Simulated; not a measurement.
# Hybrid functionals on random alloy of the zinc-blende GaP-GaAs line, x = 0.625 (64 atoms), part 3 of 3

What does exact exchange change in random alloy of the zinc-blende GaP-GaAs line, x = 0.625 (64 atoms)?

Kohn-Sham DFT, PBE, PAW (set soft_2), plane waves.

The cell: 32 Ga, 12 P and 20 As. The host structure and its lattice constant were typed by rule, without a check against the phase diagram. The Brillouin zone is sampled at Γ only, in a cell whose shortest periodic width is 11 Å.

So far. Step 7 (Functional PBEsol): Forces differ from the reference by 17 meV/Å r.m.s., 5.1 % of their size; the pressure by -2.9 GPa and the gap by -0.077 eV. Step 8 (Another try, on a changed input): The fault in the input: levels asked of a truncated density matrix (support_functions.accuracy = "low" and support_functions.density_matrix.truncated = {}). The fix is to ask for no levels or populations, or keep the full density matrix.

### 10. What the reference run shows (continued)

Valence density in the ac plane at fractional y = 0.122, with atoms of P and As within 0.2 Å of it. It is the smooth field of the valence electrons, not physical close to the nuclei.

Values in e/Å³, 13 rows by 16 columns, each cell a mean:
```
 0  0  0  0  0  1  1  0  0  0  0  0  0  0  0  0
 0  0  0  0  0  7 14  1  0  0  0  0  0  0  0  0
 0  0  0  0  0  1  1  0  0  0  0  0  0  0  0  0
 0  0  0  0  0  0  0  0  0  0  1  0  0  0  0  0
 0  7 12  1  0  0  0  0  0  6 13  1  0  0  0  0
 0  2  3  0  0  0  0  0  0  2  3  0  0  0  0  0
 0  0  0  0  0  0  0  0  0  0  0  0  0  0  0  0
 0  0  0  0  0  5  7  0  0  0  0  0  0  4  7  1
 0  0  0  0  0  5  8  0  0  0  0  0  0  5  8  1
 0  0  0  0  0  0  0  0  0  0  0  0  0  0  0  0
 0  1  1  0  0  0  0  0  0  1  1  0  0  0  0  0
 0  1  0  0  0  0  0  0  0  1  0  0  0  0  0  0
 0  0  0  0  0  0  0  0  0  0  0  0  0  0  0  0
```
Columns run along a (11.3 Å), rows up along c (11.3 Å). Atoms in or near the plane, at fractional coordinates: P at (0.12, 0.12), As at (0.37, 0.37), As at (0.12, 0.63), As at (0.38, 0.87), P at (0.63, 0.13), As at (0.88, 0.37), As at (0.63, 0.63), P at (0.87, 0.87).

Mean Löwdin charges: As -0.04, Ga +0.08, P -0.05 e. Charges this small depend on the projection, at times even in sign.

### 11. Local order

These statistics describe the geometry on which the runs were made.

Density 4.69 g/cm³, 22.67 Å³ an atom.

g(r), total and by pair (bins of 0.2 Å):

| r (Å) | total | Ga-Ga | Ga-As | Ga-P | As-As | As-P | P-P |
| --- | --- | --- | --- | --- | --- | --- | --- |
| 2.30 | 0.10 | 0.00 | 0.32 | 0.00 | 0.00 | 0.00 | 0.00 |
| 2.50 | 5.92 | 0.00 | 11.67 | 12.02 | 0.00 | 0.00 | 0.00 |
| 2.70 | 0.00 | 0.00 | 0.00 | 0.00 | 0.00 | 0.00 | 0.00 |
| 2.90 | 0.00 | 0.00 | 0.00 | 0.00 | 0.00 | 0.00 | 0.00 |
| 3.10 | 0.00 | 0.00 | 0.00 | 0.00 | 0.00 | 0.00 | 0.00 |
| 3.30 | 0.00 | 0.00 | 0.00 | 0.00 | 0.00 | 0.00 | 0.00 |
| 3.50 | 0.00 | 0.00 | 0.00 | 0.00 | 0.00 | 0.00 | 0.00 |
| 3.70 | 0.00 | 0.00 | 0.00 | 0.00 | 0.00 | 0.00 | 0.00 |
| 3.90 | 3.16 | 6.40 | 0.00 | 0.00 | 5.10 | 7.00 | 6.60 |
| 4.10 | 3.60 | 7.10 | 0.00 | 0.00 | 8.50 | 6.25 | 7.40 |
| 4.30 | 0.00 | 0.00 | 0.00 | 0.00 | 0.00 | 0.00 | 0.00 |
| 4.50 | 0.00 | 0.00 | 0.00 | 0.00 | 0.00 | 0.00 | 0.00 |
| 4.70 | 4.92 | 0.00 | 9.83 | 9.80 | 0.00 | 0.00 | 0.00 |
| 4.90 | 0.00 | 0.00 | 0.00 | 0.00 | 0.00 | 0.00 | 0.00 |
| 5.10 | 0.00 | 0.00 | 0.00 | 0.00 | 0.00 | 0.00 | 0.00 |
| 5.30 | 0.00 | 0.00 | 0.00 | 0.00 | 0.00 | 0.00 | 0.00 |
| 5.50 | 0.02 | 0.04 | 0.00 | 0.00 | 0.09 | 0.00 | 0.00 |
| 5.70 | 1.67 | 3.34 | 0.00 | 0.00 | 3.15 | 3.60 | 3.00 |
| 5.90 | 0.00 | 0.00 | 0.00 | 0.00 | 0.00 | 0.00 | 0.00 |
| 6.10 | 2.56 | 0.00 | 5.06 | 5.20 | 0.00 | 0.00 | 0.00 |
| 6.30 | 0.28 | 0.00 | 0.63 | 0.47 | 0.00 | 0.00 | 0.00 |
| 6.50 | 0.00 | 0.00 | 0.00 | 0.00 | 0.00 | 0.00 | 0.00 |
| 6.70 | 0.00 | 0.00 | 0.00 | 0.00 | 0.00 | 0.00 | 0.00 |
| 6.90 | 4.46 | 8.94 | 0.00 | 0.00 | 8.72 | 9.32 | 8.18 |
| 7.10 | 0.04 | 0.07 | 0.00 | 0.00 | 0.06 | 0.10 | 0.16 |
| 7.30 | 2.59 | 0.00 | 5.12 | 5.26 | 0.00 | 0.00 | 0.00 |
| 7.50 | 0.08 | 0.00 | 0.21 | 0.08 | 0.00 | 0.00 | 0.00 |
| 7.70 | 0.00 | 0.00 | 0.00 | 0.00 | 0.00 | 0.00 | 0.00 |

Bonds by pair of elements; cutoffs follow the first minimum of g(r), held within bounds set by covalent radii, and pairs that aren't listed don't count as bonded:

| pair A-B | cutoff (Å) | bonds | mean length (Å) | spread (Å) | shortest (Å) | B about A | A about B |
| --- | --- | --- | --- | --- | --- | --- | --- |
| Ga-As | 2.88 | 80 | 2.45 | 0.028 | 2.36 | 2.5 | 4 |
| Ga-P | 2.88 | 48 | 2.45 | 0.024 | 2.40 | 1.5 | 4 |

How many atoms have how many bonded neighbours:

| element | mean | 4 |
| --- | --- | --- |
| As | 4 | 20 |
| Ga | 4 | 32 |
| P | 4 | 12 |

Rings of the network by King's shortest-path rule, up to 12 atoms, one path for each pair of neighbours; H, halogens, alkali and alkaline-earth atoms are left out, and the last column divides by all other atoms, bonded or not:

| ring size (atoms) | rings | per network atom |
| --- | --- | --- |
| 6 | 126 | 1.97 |

For some of the pairs, g(r) has its first main peak near 4.00 Å (Ga-Ga), 2.45 Å (Ga-As), 2.45 Å (Ga-P), 4.01 Å (As-As), 4.00 Å (As-P) and 4.00 Å (P-P). Counting bonds as in the table, all As atoms have 4, all Ga atoms have 4 and all P atoms have 4 bonded neighbours. All rings counted have 6 atoms.

The surroundings of Ga23, which bears the longest force, nearest first, numbered as they follow in the input and with coordinates relative to it.

| atom | x | y | z | distance (Å) | bonds | Löwdin charge (e) | Fx | Fy | Fz (eV/Å) |
| --- | --- | --- | --- | --- | --- | --- | --- | --- | --- |
| Ga23 | 0.00 | 0.00 | 0.00 | 0.00 | 4 | 0.08 | -0.80 | -0.84 | -0.17 |
| As24 | 1.36 | 1.36 | 1.36 | 2.36 | 4 | -0.04 | 0.60 | 0.50 | 0.58 |
| As30 | 1.40 | -1.44 | -1.44 | 2.47 | 4 | -0.04 | -0.22 | 0.02 | -0.08 |
| P18 | -1.44 | -1.47 | 1.36 | 2.47 | 4 | -0.05 | 0.04 | 0.40 | 0.10 |
| As28 | -1.44 | 1.39 | -1.45 | 2.47 | 4 | -0.03 | 0.17 | -0.31 | 0.05 |
| Ga5 | -0.03 | 2.79 | 2.81 | 3.96 | 4 | 0.09 | -0.77 | 0.04 | -0.42 |
| Ga33 | 2.80 | 2.80 | -0.06 | 3.96 | 4 | 0.09 | 0.65 | -0.07 | 0.21 |
| Ga1 | -2.82 | 2.79 | -0.05 | 3.97 | 4 | 0.09 | -0.80 | 0.57 | 0.35 |
| Ga51 | 2.80 | -0.08 | 2.81 | 3.97 | 4 | 0.09 | 0.49 | 0.88 | 0.15 |
| Ga21 | -0.04 | -2.84 | 2.80 | 3.98 | 4 | 0.08 | -0.12 | 0.28 | -0.59 |

The column of bonds counts only the pairs Ga-As within 2.88 Å, Ga-P within 2.88 Å; other neighbours, such as metal atoms beside each other in a compound, aren't counted, and periodic images can show an atom twice.

### 12. What came out

```
free energy per atom                             : -3551.0132 eV/atom
density                                          : 4.695 g/cm³
pressure                                         : 0.1425 GPa
r.m.s. force component                           : 0.335 eV/Å
gap (highest filled to lowest empty level) : 0.6064 eV
wall time of the 6 DFT runs                      : 23 min
```

**Reading.** In order of size, the gap is 0.373 eV (LDA), 0.529 eV (PBEsol), 0.606 eV (PBE), 1.10 eV (r2SCAN), 1.56 eV (HSE06) and 2.22 eV (PBE0). Among the changes of functional, dispersion, potentials or spin set against this reference, functional LDA moves the forces most, by 32 meV/Å r.m.s. (9.4 %). The gap changes by +0.95 eV with HSE06.

The highest filled and lowest empty levels differ by 0.606 eV at Γ alone; the mesh holds the band edges only if they fold onto it, so the gap at this level can be narrower or closed, while semilocal functionals tend to narrow gaps against experiment. Counting bonds as in the table, all As atoms have 4, all Ga atoms have 4 and all P atoms have 4 bonded neighbours.

What to keep in mind: The geometry was built by rule, was displaced at random and isn't relaxed at this level: its force components are 0.34 eV/Å r.m.s.

Measured cost of this study's runs, whether or not they are used above (SCF and DOS, Ga8As5P3, 64 atoms, k-mesh 1×1×1), all on 4 threads of Arm Neoverse V1, shared host:

| level | cutoff | wall time |
| --- | --- | --- |
| PBE | 420 eV | 37 s |
| HSE06 | 420 eV | 9.7 min |
| r2SCAN | 500 eV | 78 s |
| LDA | 420 eV | 30 s |
| PBE0 | 420 eV | 9.9 min |
| PBEsol | 420 eV | 31 s |

[Logs are printed without paths, hosts, clocks, repeated set-up lines and the standing remarks that a program may print on its own settings, such as how far it seeks lower states.]

[Hosts, paths, dates, database ids (printed as entryN), source tags and the programs' standing remarks are cut or masked in the printed files.]
